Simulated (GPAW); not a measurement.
# Polarising 1T-PbO2 monolayer with a field along the normal

The dipole of the cell at several fields, atoms fixed. What does the strongest field give, and what length does the slope stand for?

**Method.** GPAW 26.7.0, plane waves (500 eV), PAW setups, PBE, 12×12 mesh, a dipole layer in the vacuum; geometry relaxed without an applied field with GPAW. The cell's area is 9.77 Å², and e/ε0 = 180.95 V Å.

Results, with one row withheld:

| field (V/Å) | dipole (e Å) |
| --- | --- |
| −0.2 | −0.0344 |
| −0.1 | −0.0172 |
| −0.05 | −0.0086 |
| 0.05 | 0.0086 |
| 0.1 | 0.0172 |
| 0.2 | 0.0344 |
| 0.3 | ? |

Q: What is the dipole at 0.3 V/Å?

**Working.** A line through the 6 points has the slope α = 0.172 e Å per V/Å and the intercept p₀ = −0.0000 e Å (r.m.s. residual 4.6e−18). At 0.3 V/Å it gives p = −0.0000 + 0.172 × 0.3 = 0.0516 e Å; the run gives 0.0516 e Å, so the response stays linear to 0.0 % of the induced part. Dividing by ε0 and the area: α/(ε0 A) = 0.172 × 180.95 / 9.77 = 3.19 Å, against 2.15 Å between the outer nuclei. For a gapped layer this length is t(1 − 1/ε), so it fixes ε only once a thickness t is chosen.

**Limits.** This is the electronic response alone; ions that move would add to it in polar layers. No run was spin-polarised, so magnetic states weren't tested. Spin-orbit coupling is left out, which matters for the heavier atoms here.

Measured cost of this study's runs, whether or not they are used above (GPAW, PBE, PbO2, 3 atoms, k-mesh 12×12), all on 1 thread of Arm Neoverse V1, shared host:

| run | cutoff | runs | wall time |
| --- | --- | --- | --- |
| relaxation | 600 eV | 1 | 8.1 min |
| whole script | 500 eV | 8 | 48 s to 3.1 min each |
